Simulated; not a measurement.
# SiC/MoS2/Mg: a contact from a semiconductor to a metal, part 4 of 5

Wanted: barrier heights, local density of states and T(E) for SiC/MoS2/Mg. The semiconductor is SiC zinc blende(111), undoped, with its far face capped by hydrogen, and the metal is Mg hcp(0001), with MoS2 3R layers between them (two layers in the relaxed core). After relaxation the nearest pair at the metal is Mg–S at 2.86 Å, at a slant. The common net has a side of 3.097 Å, which strains the semiconductor by +0.0 %, the layer between by -2.3 % and the metal by -2.9 %, against typed lattice constants near PBE's. The first steps treat the bulk crystals alone.

PBE+D3(BJ) DFT, plane waves, PAW files (the session's first sound run).

So far. Step 4 (Relaxation): The largest force component on a free atom ends at 0.019 eV/Å. At one or more of this run's solves the program warned of density in the dipole ramp over its bound, where dipole, forces and levels can be off. Step 5 (The contact's transmission, atomic planes in the …): The semiconductor's channels close between -1.15 and +0.20 eV.

### 6. T(E) from the semiconductor into the metal, atomic planes in the barrier 6, gap between the electrodes 13.87 Å

Level of this step: PBE DFT, plane waves, PAW files; ballistic transmission by layer matching between semi-infinite leads.

System of this step: SiC/MoS2/Mg. The cell holds 33 atoms: 7 C, 7 Si, 4 S, 2 Mo, 12 Mg and 1 H. Cell: a = 3.097 Å, b = 3.097 Å, c = 72.602 Å, α = 90.0°, β = 90.0°, γ = 120.0°. Regions: left electrode, 14 atoms (7 C and 7 Si); barrier, 6 atoms (4 S and 2 Mo); right electrode, 12 atoms (12 Mg). Vacuum lies along c.

A thicker layer between them.

The input, input.yaml:

```yaml
crystal:
  lattice:
    - [3.097, 0.0, 0.0]
    - [-1.5485, 2.6820806755, 0.0]
    - [0.0, 0.0, 72.6015862875]
  atoms:
    - { symbol: C, position: [0.66666667, 0.33333333, 0.1115678102] }
    - { symbol: Si, position: [0.0, 0.0, 0.1201437721] }
    - { symbol: C, position: [0.0, 0.0, 0.1461036434] }
    - { symbol: Si, position: [0.33333333, 0.66666667, 0.1546796053] }
    - { symbol: C, position: [0.33333333, 0.66666667, 0.1806394766] }
    - { symbol: Si, position: [0.66666667, 0.33333333, 0.1892154385] }
    - { symbol: C, position: [0.66666667, 0.33333333, 0.2151753098] }
    - { symbol: Si, position: [0.0, 0.0, 0.2237512717] }
    - { symbol: C, position: [0.0, 0.0, 0.2497111431] }
    - { symbol: Si, position: [0.33333333, 0.66666667, 0.2582871049] }
    - { symbol: C, position: [0.33333333, 0.66666667, 0.2842469763] }
    - { symbol: Si, position: [0.66666667, 0.33333333, 0.2928229381] }
    - { symbol: C, position: [0.66666667, 0.33333333, 0.3189084068] }
    - { symbol: Si, position: [0.0, 0.0, 0.3270902866] }
    - { symbol: S, position: [0.33333333, 0.66666667, 0.3589616014] }
    - { symbol: Mo, position: [0.0, 0.0, 0.3815372974] }
    - { symbol: S, position: [0.33333333, 0.66666667, 0.4032237879] }
    - { symbol: S, position: [0.0, 0.0, 0.4428995714] }
    - { symbol: Mo, position: [0.66666667, 0.33333333, 0.4646284384] }
    - { symbol: S, position: [0.0, 0.0, 0.48737301] }
    - { symbol: Mg, position: [0.33333333, 0.66666667, 0.5180815891] }
    - { symbol: Mg, position: [0.0, 0.0, 0.5530747336] }
    - { symbol: Mg, position: [0.33333333, 0.66666667, 0.5878577106] }
    - { symbol: Mg, position: [0.0, 0.0, 0.6229383398] }
    - { symbol: Mg, position: [0.33333333, 0.66666667, 0.6580189691] }
    - { symbol: Mg, position: [0.0, 0.0, 0.6930995983] }
    - { symbol: Mg, position: [0.33333333, 0.66666667, 0.7281802276] }
    - { symbol: Mg, position: [0.0, 0.0, 0.7632608569] }
    - { symbol: Mg, position: [0.33333333, 0.66666667, 0.7983414861] }
    - { symbol: Mg, position: [0.0, 0.0, 0.8334221154] }
    - { symbol: Mg, position: [0.33333333, 0.66666667, 0.8685027446] }
    - { symbol: Mg, position: [0.0, 0.0, 0.9035833739] }
    - { symbol: H, position: [0.66666667, 0.33333333, 0.0964166261] }
kpoints:
  mp_grid: { grid: [12, 12, 1] }
scf:
  occupations: { method: fermi_dirac, width: 0.1 }
  max_iter: 150
hamiltonian:
  xc: pbe
efield:
  axis: 3
  dipole_correction: true
output:
  transmission:
    kmesh: [18, 18]
    e_range: [-2.5, 2.5]
    de: 0.05
    leads: [[5, 7], [26, 28]]
  dos: { projected: true, e_range: [-6, 5], de: 0.05 }
  write_potential: true
  write_density: true
  volumetric_format: npy
```

The run is started by

```sh
dft run input.yaml --threads 4 --pin off --max-ram 10240MiB --backend cpu --events-out ev --progress --plain --runs-dir out
```

Numbers of over 12 decimals in the logs are rounded to 6 here.

Log:

```text
[...]
Crystal: 33 atoms, lattice volume = 603.058 Å³
Basis set: ecut = 420 eV, 11727 PW (Γ)
Bands: 148, of which v1, the nominal top of the filled ones, is band 115 counted from 1 (114 counted from 0)
Symmetry: 6 space group operations
[...]
k-points: 19 of 144 (time reversal used)
[...]
SCF iter   1: F=—  HF=-42835.414101 eV  |F-HF|=—  |Δ(HF+E_count)|=         —  Δρ=6.99e-3  dr2=8.93e1  ethr=1.77e-3  p=-0.048 e·Å  D=-1.44e-2 V/Å  ΔV_dip=1.05 eV  dr2_dipole=8.51e1  V_vac-E_F(+/−)=3.52/2.59 eV  ⟨swp⟩=9.8  Hψ=14804  notcnv=0  defer=113
[...]
SCF iter  22: F=-42835.104807 eV  HF=-42835.104807 eV  |F-HF|=2.99e-8  |Δ(HF+E_count)|=   4.26e-9  Δρ=1.18e-6  dr2=2.57e-8  ethr=4.37e-11  p=-0.031 e·Å  D=-9.21e-3 V/Å  ΔV_dip=0.67 eV  dr2_dipole=1.70e-8  V_vac-E_F(+/−)=3.61/3.04 eV  ⟨swp⟩=16.6  Hψ=11916  notcnv=0
[...]
SCF 1 converged in 22 iterations: F = -42835.104807 eV  dr2 = 2.57e-8
[...]
transmission: 233 of 2294 steps passed
transmission: 461 of 2294 steps passed
[...]
transmission: 2294 of 2294 steps passed
[...]
SCF converged after 22 iterations
Free energy (F): -42835.104807 eV
[...]
Internal energy: -42834.810269 eV  (E = F + TS)
E sigma→0 (E₀):  -42834.957538 eV
Entropy (-TS):   -0.294539 eV (-8.925 meV/atom)
Fermi energy:    6.804731 eV
Dipole field:    D = -0.009310 V/Å  (p = -0.031026 e·Å, saw-weighted, corrected)
Work function:   Φ+ = 3.6111 eV (in doubt: plateau slope 6.1e-1 eV/Å)   Φ− = 3.0331 eV
[...]
--- Band table (eV; the first three rows and the last of 19) ---
  k-point 0: bands = [... 111 lower, 5.6469, 5.6469, 5.9038, 6.0687, 6.7976, 7.7144, 7.9843, 7.9843, ... 29 higher]
  k-point 1: bands = [... 111 lower, 5.3758, 5.5747, 5.9127, 6.0668, 6.8818, 7.6094, 7.9333, 7.9626, ... 29 higher]
  k-point 2: bands = [... 111 lower, 5.3600, 5.4861, 5.5129, 6.2869, 6.9831, 7.2982, 7.5632, 7.8570, ... 29 higher]
  k-point 18: bands = [... 111 lower, 6.6746, 6.7388, 6.7487, 6.7583, 6.9356, 6.9470, 6.9701, 7.2613, ... 29 higher]
--- Transmission ---
  basis      : 73 plane waves across, 62 finite elements along
  points     : 37, standing for a mesh of 18 x 18
[...]
channels       : 0.000000e0 a spin
[...]
slowest decay  : 0.1099 /Å at (0.5000, 0.0000)
[...]
channels       : 7.438272e-1 a spin
[...]
slowest decay  : 0.0163 /Å at (0.2778, 0.0556)
  junction   : crystal 0 to crystal 1, 16.88 to 49.74 Å
    transmission   : 0.000000e0 a spin
[...]
```

Run time: 3.6 min. Hardware: 4 threads of Arm Neoverse V2, shared host; peak memory 3.1 GiB.

This step gave:

* free energy: -42835.1048 eV
* Fermi energy: 6.805 eV
* potential step in the lower lead: 31.2 meV
* potential step in the upper lead: 9.5 meV

One spin. The transmission, zone mean by energy, zero at the Fermi level:

energy (eV), transmission, zone mean and a bar:
```
   -2.400      0.068 ########
   -2.250      0.108 ############
   -2.200      0.096 ###########
   -2.000      0.105 ############
   -1.800      0.021 ##
   -1.600      0.000 
   -1.400      0.000 
   -1.200      0.000 
   -1.000      0.000 
   -0.800      0.000 
   -0.600      0.000 
   -0.400      0.000 
   -0.200      0.000 
    0.000      0.000 
    0.200      0.000 
    0.400      0.000 
    0.600      0.000 
    0.800      0.001 
    1.000      0.003 
    1.200      0.031 ###
    1.400      0.064 #######
    1.600      0.117 #############
    1.800      0.191 #####################
    2.000      0.227 ##########################
    2.050      0.267 ##############################
    2.200      0.128 ##############
    2.400      0.082 #########
```

One spin. Table of open channels, zone mean by energy, zero at the Fermi level:

| energy (eV) | lower lead | upper lead |
| --- | --- | --- |
| -2.50 | 1.37 | 0.836 |
| -2.35 | 1.28 | 0.873 |
| -2.25 | 1.13 | 0.910 |
| -2.10 | 0.917 | 0.929 |
| -1.95 | 0.694 | 0.948 |
| -1.80 | 0.565 | 0.944 |
| -1.70 | 0.435 | 0.944 |
| -1.55 | 0.306 | 0.981 |
| -1.40 | 0.194 | 0.963 |
| -1.30 | 0.139 | 0.966 |
| -1.15 | 0.00309 | 1.00 |
| -1.00 | 0 | 0.929 |
| -0.90 | 0 | 0.910 |
| -0.75 | 0 | 0.929 |
| -0.60 | 0 | 0.713 |
| -0.45 | 0 | 0.781 |
| -0.35 | 0 | 0.762 |
| -0.20 | 0 | 0.818 |
| -0.05 | 0 | 0.855 |
| 0.00 | 0 | 0.744 |
| 0.05 | 0 | 0.744 |
| 0.20 | 0.00926 | 0.892 |
| 0.35 | 0.0278 | 0.954 |
| 0.45 | 0.0648 | 0.954 |
| 0.60 | 0.0648 | 1.16 |
| 0.75 | 0.120 | 1.34 |
| 0.90 | 0.139 | 1.27 |
| 1.00 | 0.176 | 1.25 |
| 1.15 | 0.213 | 1.29 |
| 1.30 | 0.269 | 1.32 |
| 1.40 | 0.306 | 1.32 |
| 1.55 | 0.343 | 1.32 |
| 1.70 | 0.343 | 1.23 |
| 1.80 | 0.398 | 1.23 |
| 1.95 | 0.491 | 1.23 |
| 2.10 | 0.528 | 1.24 |
| 2.25 | 0.602 | 1.37 |
| 2.35 | 0.602 | 1.47 |
| 2.50 | 0.639 | 1.47 |

Projected DOS an atom over height of the atomic layer and energy from the Fermi level. Layers: H C Si C Si C Si C Si C Si C Si C Si S Mo S S Mo S Mg Mg Mg Mg Mg Mg Mg Mg Mg Mg Mg Mg; projections on atoms miss part of the total, and the computed bands can run out at the top of the range; a column is the mean of 3 neighbouring layers, the last of those left over.

Ten even steps from '0' (0.00 states/eV) to '9' (1.27 states/eV), each cell a mean:
```
11211000000
22212000000
12212210000
11213520000
11001330000
00101650000
00000960000
00000890000
00000151111
00001121110
00003111000
00000001111
00000211111
12120641112
13231451222
25342751212
24343761222
25343561111
24344662222
23233661111
22232541111
32232471111
```
Columns: height of the atomic layer (Å) from 7.94 to 63.0 (not evenly spaced); rows upwards: energy from the Fermi level (eV) from -6 to 5.

The semiconductor's channels close between -1.15 and +0.20 eV. In the worse lead the potential repeats within 31 meV, which the program flags as too much for a lead, so a field runs through the lead, as a polar stacking gives, or the lead is short. At one or more of this run's solves the program warned of density in the dipole ramp over its bound, where dipole, forces and levels can be off.

### 7. The contact's transmission, atomic planes in the barrier 9, gap between the electrodes 19.9 Å

System of this step: SiC/MoS2/Mg. The cell holds 36 atoms: 7 C, 7 Si, 6 S, 3 Mo, 12 Mg and 1 H. Cell: a = 3.097 Å, b = 3.097 Å, c = 78.634 Å, α = 90.0°, β = 90.0°, γ = 120.0°. Regions: left electrode, 14 atoms (7 C and 7 Si); barrier, 9 atoms (6 S and 3 Mo); right electrode, 12 atoms (12 Mg). Vacuum lies along c.

A thicker layer between them.

The input, input.yaml:

```yaml
crystal:
  lattice:
    - [3.097, 0.0, 0.0]
    - [-1.5485, 2.6820806755, 0.0]
    - [0.0, 0.0, 78.6341349306]
  atoms:
    - { symbol: C, position: [0.66666667, 0.33333333, 0.1030086998] }
    - { symbol: Si, position: [0.0, 0.0, 0.1109267425] }
    - { symbol: C, position: [0.0, 0.0, 0.1348950591] }
    - { symbol: Si, position: [0.33333333, 0.66666667, 0.1428131017] }
    - { symbol: C, position: [0.33333333, 0.66666667, 0.1667814183] }
    - { symbol: Si, position: [0.66666667, 0.33333333, 0.1746994609] }
    - { symbol: C, position: [0.66666667, 0.33333333, 0.1986677775] }
    - { symbol: Si, position: [0.0, 0.0, 0.2065858202] }
    - { symbol: C, position: [0.0, 0.0, 0.2305541368] }
    - { symbol: Si, position: [0.33333333, 0.66666667, 0.2384721794] }
    - { symbol: C, position: [0.33333333, 0.66666667, 0.262440496] }
    - { symbol: Si, position: [0.66666667, 0.33333333, 0.2703585387] }
    - { symbol: C, position: [0.66666667, 0.33333333, 0.2944428172] }
    - { symbol: Si, position: [0.0, 0.0, 0.3019970104] }
    - { symbol: S, position: [0.33333333, 0.66666667, 0.3314232642] }
    - { symbol: Mo, position: [0.0, 0.0, 0.3522670281] }
    - { symbol: S, position: [0.33333333, 0.66666667, 0.3722898034] }
    - { symbol: S, position: [0.0, 0.0, 0.408921793] }
    - { symbol: Mo, position: [0.66666667, 0.33333333, 0.4289836938] }
    - { symbol: S, position: [0.0, 0.0, 0.4490064691] }
    - { symbol: S, position: [0.66666667, 0.33333333, 0.4856384588] }
    - { symbol: Mo, position: [0.33333333, 0.66666667, 0.5057003595] }
    - { symbol: S, position: [0.66666667, 0.33333333, 0.5267000434] }
    - { symbol: Mg, position: [0.0, 0.0, 0.5550527628] }
    - { symbol: Mg, position: [0.66666667, 0.33333333, 0.5873613499] }
    - { symbol: Mg, position: [0.0, 0.0, 0.6194758928] }
    - { symbol: Mg, position: [0.66666667, 0.33333333, 0.6518652532] }
    - { symbol: Mg, position: [0.0, 0.0, 0.6842546135] }
    - { symbol: Mg, position: [0.66666667, 0.33333333, 0.7166439739] }
    - { symbol: Mg, position: [0.0, 0.0, 0.7490333342] }
    - { symbol: Mg, position: [0.66666667, 0.33333333, 0.7814226946] }
    - { symbol: Mg, position: [0.0, 0.0, 0.8138120549] }
    - { symbol: Mg, position: [0.66666667, 0.33333333, 0.8462014153] }
    - { symbol: Mg, position: [0.0, 0.0, 0.8785907756] }
    - { symbol: Mg, position: [0.66666667, 0.33333333, 0.910980136] }
    - { symbol: H, position: [0.66666667, 0.33333333, 0.089019864] }
kpoints:
  mp_grid: { grid: [12, 12, 1] }
scf:
  occupations: { method: fermi_dirac, width: 0.1 }
  max_iter: 150
hamiltonian:
  xc: pbe
efield:
  axis: 3
  dipole_correction: true
output:
  transmission:
    kmesh: [18, 18]
    e_range: [-2.5, 2.5]
    de: 0.05
    leads: [[5, 7], [29, 31]]
  dos: { projected: true, e_range: [-6, 5], de: 0.05 }
  write_potential: true
  write_density: true
  volumetric_format: npy
```

Log:

```text
[...]
Crystal: 36 atoms, lattice volume = 653.167 Å³
Basis set: ecut = 420 eV, 12731 PW (Γ)
Bands: 164, of which v1, the nominal top of the filled ones, is band 128 counted from 1 (127 counted from 0)
Symmetry: 6 space group operations
[...]
k-points: 19 of 144 (time reversal used)
[...]
points     : 37, standing for a mesh of 18 x 18
[...]
channels       : 0.000000e0 a spin
[...]
slowest decay  : 0.1101 /Å at (0.5000, 0.0000)
[...]
channels       : 7.438272e-1 a spin
[...]
slowest decay  : 0.0163 /Å at (0.2778, 0.0556)
  junction   : crystal 0 to crystal 1, 16.88 to 55.78 Å
    transmission   : 0.000000e0 a spin
[...]
[key lines of the parts left out:]
SCF converged after 20 iterations
Free energy (F): -49597.758971 eV
Fermi energy:    7.229969 eV
Dipole field:    D = -0.008141 V/Å  (p = -0.029386 e·Å, saw-weighted, corrected)
Work function:   Φ+ = 3.5464 eV (in doubt: plateau slope 8.9e-1 eV/Å)   Φ− = 3.0414 eV (in doubt: plateau slope 2.3e-2 eV/Å)
```

Wall time 4.3 min (4 threads); peak memory 3.7 GiB; 17 min of CPU time.

One spin. Transmission, zone mean against energy, zero at the Fermi level:

energy (eV), transmission, zone mean and a bar:
```
    -2.50      0.050 ########
    -2.40      0.084 #############
    -2.35      0.066 ##########
    -2.25      0.144 ######################
    -2.15      0.079 ############
    -2.00      0.045 #######
    -1.80      0.031 #####
    -1.65      0.001 
    -1.45      0.000 
    -1.30      0.000 
    -1.10      0.000 
    -0.95      0.000 
    -0.80      0.000 
    -0.60      0.000 
    -0.45      0.000 
    -0.25      0.000 
    -0.10      0.000 
     0.00      0.000 
     0.10      0.000 
     0.25      0.000 
     0.45      0.000 
     0.60      0.000 
     0.80      0.000 
     0.95      0.000 
     1.10      0.020 ###
     1.30      0.051 ########
     1.45      0.059 #########
     1.55      0.090 ##############
     1.65      0.032 #####
     1.80      0.120 ##################
     2.00      0.199 ##############################
     2.15      0.065 ##########
     2.35      0.064 ##########
     2.40      0.126 ###################
     2.50      0.032 #####
```

The semiconductor's channels close between -1.15 and +0.20 eV. In the worse lead the potential repeats within 32 meV, which the program flags as too much for a lead, so a field runs through the lead, as a polar stacking gives, or the lead is short. At one or more of this run's solves the program warned of density in the dipole ramp over its bound, where dipole, forces and levels can be off.

### 8. Side by side

Times are for 4 threads of Arm Neoverse V2, shared host. The runs compared:

| no. | gap between the electrodes (Å) | potential step in the lower lead (meV) | time | memory (GiB) |
| --- | --- | --- | --- | --- |
| 1 | 7.83 | 28.3 | 2.9 min | 2.7 |
| 2 | 13.87 | 31.2 | 3.6 min | 3.1 |
| 3 | 19.9 | 32 | 4.3 min | 3.7 |

The runs together. Transmission, zone mean against energy, zero at the Fermi level:

| energy (eV) | 7.83 | 13.87 | 19.9 |
| --- | --- | --- | --- |
| -2.400 | 0.169 | 0.0675 | 0.0845 |
| -2.250 | 0.228 | 0.108 | 0.144 |
| -2.200 | 0.236 | 0.0960 | 0.123 |
| -2.000 | 0.106 | 0.105 | 0.0454 |
| -1.800 | 0.0372 | 0.0208 | 0.0314 |
| -1.600 | 0.00255 | 4.2e-4 | 1.8e-4 |
| -1.400 | 2.1e-4 | 4.9e-6 | 9.9e-7 |
| -1.200 | 5.0e-4 | 2.6e-4 | 3.6e-4 |
| -1.000 | 0 | 0 | 0 |
| -0.800 | 0 | 0 | 0 |
| -0.600 | 0 | 0 | 0 |
| -0.400 | 0 | 0 | 0 |
| -0.200 | 0 | 0 | 0 |
| 0.000 | 0 | 0 | 0 |
| 0.200 | 1.8e-4 | 4.2e-6 | 6.3e-9 |
| 0.400 | 0.00183 | 2.6e-5 | 9.1e-8 |
| 0.600 | 0.00719 | 6.1e-5 | 3.3e-7 |
| 0.800 | 0.0305 | 7.4e-4 | 1.3e-5 |
| 1.000 | 0.0568 | 0.00295 | 1.2e-4 |
| 1.200 | 0.0739 | 0.0310 | 0.00623 |
| 1.400 | 0.0998 | 0.0642 | 0.0389 |
| 1.600 | 0.116 | 0.117 | 0.0351 |
| 1.800 | 0.123 | 0.191 | 0.120 |
| 2.000 | 0.134 | 0.227 | 0.199 |
| 2.050 | 0.143 | 0.267 | 0.166 |
| 2.150 | 0.181 | 0.153 | 0.0646 |
| 2.200 | 0.181 | 0.128 | 0.0519 |
| 2.400 | 0.152 | 0.0819 | 0.126 |

[end of part 4 of 5]

[Logs are printed without paths, hosts, clocks, repeated set-up lines and the standing remarks that a program may print on its own settings, such as how far it seeks lower states.]

[Hosts, paths, dates, database ids (printed as entryN), source tags and the programs' standing remarks are cut or masked in the printed files.]
